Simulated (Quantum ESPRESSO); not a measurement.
# Ba2YCu3O6: parallel and opposed starts, part 2 of 3

A self-consistent run ends on one state, which hangs on the start. Several orders of Ba2YCu3O6 are started in Quantum ESPRESSO and their energies compared.

Quantum ESPRESSO 7.5; LDA with U = 6 eV on Cu d (ortho-atomic projectors); plane waves with GBRV 1.5 LDA potentials, no spin-orbit coupling.

So far: Set-up; Run 1 (ferro +++).

## Step 3: Start 2: ferri ++−

File pw.in:

```
&CONTROL
  calculation = 'scf'
  prefix = 'pwscf'
  outdir = './tmp'
  pseudo_dir = './pseudo'
  disk_io = 'nowf'
/
&SYSTEM
  ibrav = 0
  celldm(1) = 8
  nat = 12
  ntyp = 5
  ecutwfc = 40
  ecutrho = 280
  nbnd = 79
  occupations = 'smearing'
  smearing = 'fd'
  degauss = 0.00367493
  nspin = 2
  starting_magnetization(1) = 0
  starting_magnetization(2) = 0
  starting_magnetization(3) = 0.0526
  starting_magnetization(4) = -0.0526
  starting_magnetization(5) = 0
/
&ELECTRONS
  conv_thr = 2.4d-08
  electron_maxstep = 150
  mixing_beta = 0.3
/
ATOMIC_SPECIES
Ba    137.3270 ba_lda_v1.uspp.F.UPF
Y      88.9058 y_lda_v1.4.uspp.F.UPF
Cu1    63.5460 cu_lda_v1.2.uspp.F.UPF
Cu2    63.5460 cu_lda_v1.2.uspp.F.UPF
O      15.9990 o_lda_v1.2.uspp.F.UPF
CELL_PARAMETERS alat
   0.9129739339598    0.0000000000000    0.0000000000000
   0.0000000000000    0.9129739339598    0.0000000000000
   0.0000000000000    0.0000000000000    2.7996292536331
ATOMIC_POSITIONS crystal
Ba      0.5000000000    0.5000000000    0.1951000000
Ba      0.5000000000    0.5000000000    0.8049000000
Y       0.5000000000    0.5000000000    0.5000000000
Cu1     0.0000000000    0.0000000000    0.0000000000
Cu1     0.0000000000    0.0000000000    0.3609000000
Cu2     0.0000000000    0.0000000000    0.6391000000
O       0.5000000000    0.0000000000    0.3793000000
O       0.0000000000    0.5000000000    0.3793000000
O       0.5000000000    0.0000000000    0.6207000000
O       0.0000000000    0.5000000000    0.6207000000
O       0.0000000000    0.0000000000    0.1521000000
O       0.0000000000    0.0000000000    0.8479000000
K_POINTS automatic
6 6 2 0 0 0
HUBBARD {ortho-atomic}
U Cu1-3d 6.0000
U Cu2-3d 6.0000
```

On the command line:

```
$ OMP_NUM_THREADS=1 mpirun -n 4 pw.x -nk 4 -in pw.in > pw.out
```

The program printed:

```text
[banner, memory and clock lines left out]
Program PWSCF v.7.5 starts

     Message from routine setup:
     using ibrav=0 with symmetry is DISCOURAGED, use correct ibrav instead

     bravais-lattice index     =            0
     lattice parameter (alat)  =       8.0000  a.u.
     unit-cell volume          =    1194.7781 (a.u.)^3
     number of atoms/cell      =           12
     number of atomic types    =            5
     number of electrons       =       124.00
     number of Kohn-Sham states=           79
     kinetic-energy cutoff     =      40.0000  Ry
     charge density cutoff     =     280.0000  Ry
     scf convergence threshold =      2.4E-08
     mixing beta               =       0.3000
     number of iterations used =            8  plain     mixing
     Exchange-correlation= SLA  PZ   NOGX NOGC
                           (   1   1   0   0   0   0   0)
     Hubbard projectors: ortho-atomic
     Hubbard parameters of DFT+U (Dudarev formulation) in eV:
     U(Cu1-3d) =  6.0000
     U(Cu2-3d) =  6.0000

     Internal variables: lda_plus_u =T, lda_plus_u_kind = 0

     Internal variables: orbital_resolved =F, hub_pot_fix =F, apply_U = F

     celldm(1)=   8.000000  celldm(2)=   0.000000  celldm(3)=   0.000000
     celldm(4)=   0.000000  celldm(5)=   0.000000  celldm(6)=   0.000000

     crystal axes: (cart. coord. in units of alat)
               a(1) = (   0.912974   0.000000   0.000000 )
               a(2) = (   0.000000   0.912974   0.000000 )
               a(3) = (   0.000000   0.000000   2.799629 )

     reciprocal axes: (cart. coord. in units 2 pi/alat)
               b(1) = (  1.095322  0.000000  0.000000 )
               b(2) = (  0.000000  1.095322  0.000000 )
               b(3) = (  0.000000  0.000000  0.357190 )

     PseudoPot. # 1 for Ba read from file:
     ba_lda_v1.uspp.F.UPF
     Pseudo is Ultrasoft + core correction, Zval = 10.0

     PseudoPot. # 2 for Y  read from file:
     y_lda_v1.4.uspp.F.UPF
     Pseudo is Ultrasoft + core correction, Zval = 11.0

     PseudoPot. # 3 for Cu read from file:
     cu_lda_v1.2.uspp.F.UPF
     Pseudo is Ultrasoft + core correction, Zval = 19.0

     PseudoPot. # 4 for Cu read from file:
     cu_lda_v1.2.uspp.F.UPF
     Pseudo is Ultrasoft + core correction, Zval = 19.0

     PseudoPot. # 5 for O  read from file:
     o_lda_v1.2.uspp.F.UPF
     Pseudo is Ultrasoft + core correction, Zval =  6.0

     atomic species   valence    mass     pseudopotential
     Ba               10.00   137.32700     Ba( 1.00)
     Y                11.00    88.90580     Y ( 1.00)
     Cu1              19.00    63.54600     Cu( 1.00)
     Cu2              19.00    63.54600     Cu( 1.00)
     O                 6.00    15.99900     O ( 1.00)

     Starting magnetic structure
     atomic species   magnetization
     Ba              0.000
     Y               0.000
     Cu1             0.053
     Cu2            -0.053
     O               0.000

      8 Sym. Ops. (no inversion) found

   Cartesian axes

     site n.     atom                  positions (alat units)
         1        Ba     tau(   1) = (   0.4564870   0.4564870   0.5462077  )
         2        Ba     tau(   2) = (   0.4564870   0.4564870   2.2534216  )
         3        Y      tau(   3) = (   0.4564870   0.4564870   1.3998146  )
         4        Cu1    tau(   4) = (   0.0000000   0.0000000   0.0000000  )
         5        Cu1    tau(   5) = (   0.0000000   0.0000000   1.0103862  )
         6        Cu2    tau(   6) = (   0.0000000   0.0000000   1.7892431  )
         7        O      tau(   7) = (   0.4564870   0.0000000   1.0618994  )
         8        O      tau(   8) = (   0.0000000   0.4564870   1.0618994  )
         9        O      tau(   9) = (   0.4564870   0.0000000   1.7377299  )
        10        O      tau(  10) = (   0.0000000   0.4564870   1.7377299  )
        11        O      tau(  11) = (   0.0000000   0.0000000   0.4258236  )
        12        O      tau(  12) = (   0.0000000   0.0000000   2.3738056  )

     number of k points=    20  Fermi-Dirac smearing, width (Ry)=  0.0037
                       cart. coord. in units 2pi/alat
        k(    1) = (   0.0000000   0.0000000   0.0000000), wk =   0.0138889
        k(    2) = (   0.0000000   0.0000000  -0.1785951), wk =   0.0138889
        k(    3) = (   0.0000000   0.1825536   0.0000000), wk =   0.0555556
        k(    4) = (   0.0000000   0.1825536  -0.1785951), wk =   0.0555556
        k(    5) = (   0.0000000   0.3651072   0.0000000), wk =   0.0555556
        [... 15 further k-points ...]

     Dense  grid:    94607 G-vectors     FFT dimensions: (  40,  40, 120)

     Smooth grid:    40883 G-vectors     FFT dimensions: (  30,  30,  96)

     Check: negative core charge=   -0.000002
     Generating pointlists ...
     new r_m :   0.2709 (alat units)  2.1671 (a.u.) for type    1
     new r_m :   0.2343 (alat units)  1.8742 (a.u.) for type    2
     new r_m :   0.1757 (alat units)  1.4052 (a.u.) for type    3
     new r_m :   0.1895 (alat units)  1.5160 (a.u.) for type    4
     new r_m :   0.1757 (alat units)  1.4052 (a.u.) for type    5

     Initial potential from superposition of free atoms

     starting charge     120.9708, renormalised to     124.0000

     negative rho (up, down):  1.004E-01 1.004E-01

     STARTING HUBBARD OCCUPATIONS:

     =================== HUBBARD OCCUPATIONS ===================
     ------------------------ ATOM    4 ------------------------
     Tr[ns(  4)] (up, down, total) =   5.00000  3.00000  8.00000
     Atomic magnetic moment for atom   4 =   2.00000
     [... lines left out ...]
     ------------------------ ATOM    5 ------------------------
     Tr[ns(  5)] (up, down, total) =   5.00000  3.00000  8.00000
     Atomic magnetic moment for atom   5 =   2.00000
     [... lines left out ...]
     ------------------------ ATOM    6 ------------------------
     Tr[ns(  6)] (up, down, total) =   3.00000  5.00000  8.00000
     Atomic magnetic moment for atom   6 =  -2.00000
     [... lines left out ...]
     Number of occupied Hubbard levels =   24.0000

     Atomic wfc used for Hubbard projectors are orthogonalized

     Starting wfcs are  102 randomized atomic wfcs

     Self-consistent Calculation

     iteration #  1     ecut=    40.00 Ry     beta= 0.30
     Davidson diagonalization with overlap
     ethr =  1.00E-02,  avg # of iterations =  2.2

     =================== HUBBARD OCCUPATIONS ===================
     ------------------------ ATOM    4 ------------------------
     Tr[ns(  4)] (up, down, total) =   4.86688  4.72310  9.58999
     Atomic magnetic moment for atom   4 =   0.14378
     [... lines left out ...]
     ------------------------ ATOM    5 ------------------------
     Tr[ns(  5)] (up, down, total) =   4.86412  4.24321  9.10733
     Atomic magnetic moment for atom   5 =   0.62091
     [... lines left out ...]
     ------------------------ ATOM    6 ------------------------
     Tr[ns(  6)] (up, down, total) =   4.23557  4.86478  9.10034
     Atomic magnetic moment for atom   6 =  -0.62921
     [... lines left out ...]
     Number of occupied Hubbard levels =   27.7977

     negative rho (up, down):  9.687E-02 9.685E-02

     total energy              =   -1638.10692165 Ry
     estimated scf accuracy    <       1.68273932 Ry

     total magnetization       =     0.00 Bohr mag/cell
     absolute magnetization    =     2.02 Bohr mag/cell

     iteration #  2     ecut=    40.00 Ry     beta= 0.30
     Davidson diagonalization with overlap
     ethr =  1.36E-03,  avg # of iterations =  3.6

     negative rho (up, down):  9.481E-02 9.477E-02

     total energy              =   -1638.35127902 Ry
     estimated scf accuracy    <       0.34768442 Ry

     total magnetization       =     0.22 Bohr mag/cell
     absolute magnetization    =     1.51 Bohr mag/cell

     [... further iterations left out ...]

     iteration # 16     ecut=    40.00 Ry     beta= 0.30
     Davidson diagonalization with overlap
     ethr =  1.12E-10,  avg # of iterations =  2.3

     negative rho (up, down):  8.984E-02 8.984E-02

     total energy              =   -1638.38801488 Ry
     estimated scf accuracy    <       0.00000004 Ry

     total magnetization       =     0.00 Bohr mag/cell
     absolute magnetization    =     1.01 Bohr mag/cell

     iteration # 17     ecut=    40.00 Ry     beta= 0.30
     Davidson diagonalization with overlap
     ethr =  3.15E-11,  avg # of iterations =  2.6

     negative rho (up, down):  8.984E-02 8.984E-02

     Magnetic moment per site  (integrated on atomic sphere of radius R)
     atom   1 (R=0.271)  charge=  6.6983  magn= -0.0008
     atom   2 (R=0.271)  charge=  6.6983  magn=  0.0008
     atom   3 (R=0.234)  charge=  7.5942  magn=  0.0000
     atom   4 (R=0.176)  charge= 16.1324  magn= -0.0001
     atom   5 (R=0.176)  charge= 16.0687  magn=  0.3451
     atom   6 (R=0.189)  charge= 16.4749  magn= -0.3514
     atom   7 (R=0.176)  charge=  4.9394  magn=  0.0575
     atom   8 (R=0.176)  charge=  4.9394  magn=  0.0575
     atom   9 (R=0.176)  charge=  4.9394  magn= -0.0575
     atom  10 (R=0.176)  charge=  4.9394  magn= -0.0575
     atom  11 (R=0.176)  charge=  4.9009  magn=  0.0016
     atom  12 (R=0.176)  charge=  4.9009  magn= -0.0016

     End of self-consistent calculation

     =================== HUBBARD OCCUPATIONS ===================
     ------------------------ ATOM    4 ------------------------
     Tr[ns(  4)] (up, down, total) =   4.73709  4.73716  9.47425
     Atomic magnetic moment for atom   4 =  -0.00008
     [... lines left out ...]
     ------------------------ ATOM    5 ------------------------
     Tr[ns(  5)] (up, down, total) =   4.82659  4.48950  9.31608
     Atomic magnetic moment for atom   5 =   0.33709
     [... lines left out ...]
     ------------------------ ATOM    6 ------------------------
     Tr[ns(  6)] (up, down, total) =   4.48952  4.82658  9.31610
     Atomic magnetic moment for atom   6 =  -0.33706
     [... lines left out ...]
     Number of occupied Hubbard levels =   28.1064

     [... lines left out ...]
     the Fermi energy is     9.7200 ev

!    total energy              =   -1638.38801489 Ry
     estimated scf accuracy    <       0.00000002 Ry
     smearing contrib. (-TS)   =      -0.00089951 Ry
     internal energy E=F+TS    =   -1638.38711539 Ry

     The total energy is F=E-TS. E is the sum of the following terms:
     one-electron contribution =   -1405.07564440 Ry
     hartree contribution      =     769.42983858 Ry
     xc contribution           =    -241.13678722 Ry
     ewald contribution        =    -761.92575079 Ry
     Hubbard energy            =       0.32122844 Ry

     total magnetization       =     0.00 Bohr mag/cell
     absolute magnetization    =     1.01 Bohr mag/cell

     convergence has been achieved in  17 iterations
```

The job ended after 68 s (4 MPI ranks of AMD EPYC 9R45 (Zen 5), shared host; peak memory 1.3 GiB; 4.5 min of CPU time).

Spin moment in the atom's sphere by atom:

```tsv
atom	spin moment in the atom's sphere (μB)
Ba1	-0.001
Ba2	0.001
Y3	0.000
Cu4	0.000
Cu5	0.345
Cu6	-0.351
O7	0.058
O8	0.058
O9	-0.058
O10	-0.058
O11	0.002
O12	-0.002
```

Read from the output:

```
smearing term TS       : 0.01224 eV
magnetization          : 0 μB
absolute magnetization : 1.015 μB
final state            : antiferromagnetic
```

The typed signs were not kept.

## Step 4: Run 3 (ferri +−−)

Changes to pw.in since step 3:

```diff
@@ -45,3 +45,3 @@
 Cu1     0.0000000000    0.0000000000    0.0000000000
-Cu1     0.0000000000    0.0000000000    0.3609000000
+Cu2     0.0000000000    0.0000000000    0.3609000000
 Cu2     0.0000000000    0.0000000000    0.6391000000
```

The program printed:

```text
     [... lines left out ...]
Program PWSCF v.7.5 starts
     [... lines left out ...]
     number of atoms/cell      =           12
     [... lines left out ...]
     number of electrons       =       124.00
     number of Kohn-Sham states=           79
     kinetic-energy cutoff     =      40.0000  Ry
     charge density cutoff     =     280.0000  Ry
     scf convergence threshold =      2.4E-08
     [... lines left out ...]
     16 Sym. Ops., with inversion, found
     [... lines left out ...]
     number of k points=    20  Fermi-Dirac smearing, width (Ry)=  0.0037
     [... lines left out ...]
     iteration # 15     ecut=    40.00 Ry     beta= 0.30
     [... lines left out ...]
     Magnetic moment per site  (integrated on atomic sphere of radius R)
     atom   1 (R=0.271)  charge=  6.6983  magn=  0.0009
     atom   2 (R=0.271)  charge=  6.6983  magn=  0.0009
     atom   3 (R=0.234)  charge=  7.5942  magn=  0.0023
     atom   4 (R=0.176)  charge= 16.1325  magn= -0.0004
     atom   5 (R=0.189)  charge= 16.4738  magn= -0.3598
     atom   6 (R=0.189)  charge= 16.4738  magn= -0.3598
     atom   7 (R=0.176)  charge=  4.9397  magn= -0.0598
     atom   8 (R=0.176)  charge=  4.9397  magn= -0.0598
     atom   9 (R=0.176)  charge=  4.9397  magn= -0.0598
     atom  10 (R=0.176)  charge=  4.9397  magn= -0.0598
     atom  11 (R=0.176)  charge=  4.9010  magn= -0.0021
     atom  12 (R=0.176)  charge=  4.9010  magn= -0.0021
     [... lines left out ...]
     Tr[ns(  4)] (up, down, total) =   4.73700  4.73738  9.47437
     [... lines left out ...]
     Tr[ns(  5)] (up, down, total) =   4.48478  4.82953  9.31431
     [... lines left out ...]
     Tr[ns(  6)] (up, down, total) =   4.48478  4.82953  9.31431
     [... lines left out ...]
     the Fermi energy is     9.7696 ev
!    total energy              =   -1638.38853601 Ry
     estimated scf accuracy    <       0.00000002 Ry
     smearing contrib. (-TS)   =      -0.00055822 Ry
     [... lines left out ...]
     total magnetization       =    -1.00 Bohr mag/cell
     absolute magnetization    =     1.05 Bohr mag/cell
     convergence has been achieved in  15 iterations
```

The job ended after 62 s (4 MPI ranks; peak memory 1.4 GiB; 4.1 min of CPU time).

Spin moment in the atom's sphere by atom:

```tsv
atom	spin moment in the atom's sphere (μB)
Ba1	0.001
Ba2	0.001
Y3	0.002
Cu4	0.000
Cu5	-0.360
Cu6	-0.360
O7	-0.060
O8	-0.060
O9	-0.060
O10	-0.060
O11	-0.002
O12	-0.002
```

Read from the output:

```
smearing term TS       : 0.007595 eV
magnetization          : -1 μB
absolute magnetization : 1.045 μB
final state            : ferromagnetic
```

The typed signs were not kept.

## Step 5: The states side by side

An order is kept where moments of 0.15 μB or more survive with the typed signs; meshes match where a doubled cell samples the same k points as the first cell.

Orders:

```tsv
start	final state	typed order kept	energy over the lowest (meV a seeded atom)	largest site moment (μB)	net moment (μB a cell of the first run)	mesh matched	CPU time (s)
ferro +++	ferromagnetic	no	0	0.3532	0.9999	yes	239.2
ferri ++-	antiferromagnetic	no	2.363	0.3514	0	yes	272.7
ferri +--	ferromagnetic	no	0	0.3598	0.9999	yes	247.6
```

## Step 6: The lowest state again, with its states saved

Changes to pw.in since step 4:

```diff
@@ -5,3 +5,3 @@
   pseudo_dir = './pseudo'
-  disk_io = 'nowf'
+  disk_io = 'low'
 /
@@ -14,3 +14,3 @@
   ecutrho = 280
-  nbnd = 79
+  nbnd = 83
   occupations = 'smearing'
```

The program printed:

```text
     [... lines left out ...]
Program PWSCF v.7.5 starts
     [... lines left out ...]
     number of atoms/cell      =           12
     [... lines left out ...]
     number of electrons       =       124.00
     number of Kohn-Sham states=           83
     kinetic-energy cutoff     =      40.0000  Ry
     charge density cutoff     =     280.0000  Ry
     scf convergence threshold =      2.4E-08
     [... lines left out ...]
     16 Sym. Ops., with inversion, found
     [... lines left out ...]
     number of k points=    20  Fermi-Dirac smearing, width (Ry)=  0.0037
     [... lines left out ...]
     iteration # 15     ecut=    40.00 Ry     beta= 0.30
     [... lines left out ...]
     Magnetic moment per site  (integrated on atomic sphere of radius R)
     atom   1 (R=0.271)  charge=  6.6983  magn=  0.0009
     atom   2 (R=0.271)  charge=  6.6983  magn=  0.0009
     atom   3 (R=0.234)  charge=  7.5942  magn=  0.0024
     atom   4 (R=0.176)  charge= 16.1325  magn= -0.0005
     atom   5 (R=0.189)  charge= 16.4738  magn= -0.3597
     atom   6 (R=0.189)  charge= 16.4738  magn= -0.3597
     atom   7 (R=0.176)  charge=  4.9397  magn= -0.0598
     atom   8 (R=0.176)  charge=  4.9397  magn= -0.0598
     atom   9 (R=0.176)  charge=  4.9397  magn= -0.0598
     atom  10 (R=0.176)  charge=  4.9397  magn= -0.0598
     atom  11 (R=0.176)  charge=  4.9010  magn= -0.0021
     atom  12 (R=0.176)  charge=  4.9010  magn= -0.0021
     [... lines left out ...]
     Tr[ns(  4)] (up, down, total) =   4.73700  4.73739  9.47439
     [... lines left out ...]
     Tr[ns(  5)] (up, down, total) =   4.48483  4.82953  9.31436
     [... lines left out ...]
     Tr[ns(  6)] (up, down, total) =   4.48483  4.82953  9.31436
     [... lines left out ...]
     the Fermi energy is     9.7693 ev
!    total energy              =   -1638.38853601 Ry
     estimated scf accuracy    <       0.00000002 Ry
     smearing contrib. (-TS)   =      -0.00055832 Ry
     [... lines left out ...]
     total magnetization       =    -1.00 Bohr mag/cell
     absolute magnetization    =     1.05 Bohr mag/cell
     convergence has been achieved in  15 iterations
```

It took 66 s on 4 MPI ranks; peak memory 1.4 GiB; 4.4 min of CPU time.

This step gave:

```yaml
smearing_term_ts: 0.007596 eV
magnetization: -1 μB
absolute_magnetization: 1.045 μB
final_state: ferromagnetic
largest_moment: 0.3597 μB
```

The typed signs were not kept.

[end of part 2 of 3]

[Logs and program files are shortened in this print: banners, set-up blocks, solver, clock and traceback lines can be left out without a mark of their own.]

[Logs are printed without paths, hosts, clocks, repeated set-up lines and the standing remarks that a program may print on its own settings, such as how far it seeks lower states.]

[Hosts, paths, dates, database ids (printed as entryN), source tags and the programs' standing remarks are cut or masked in the printed files.]

[Where a cell is said to come from a database of computed structures, the database is the Materials Project.]
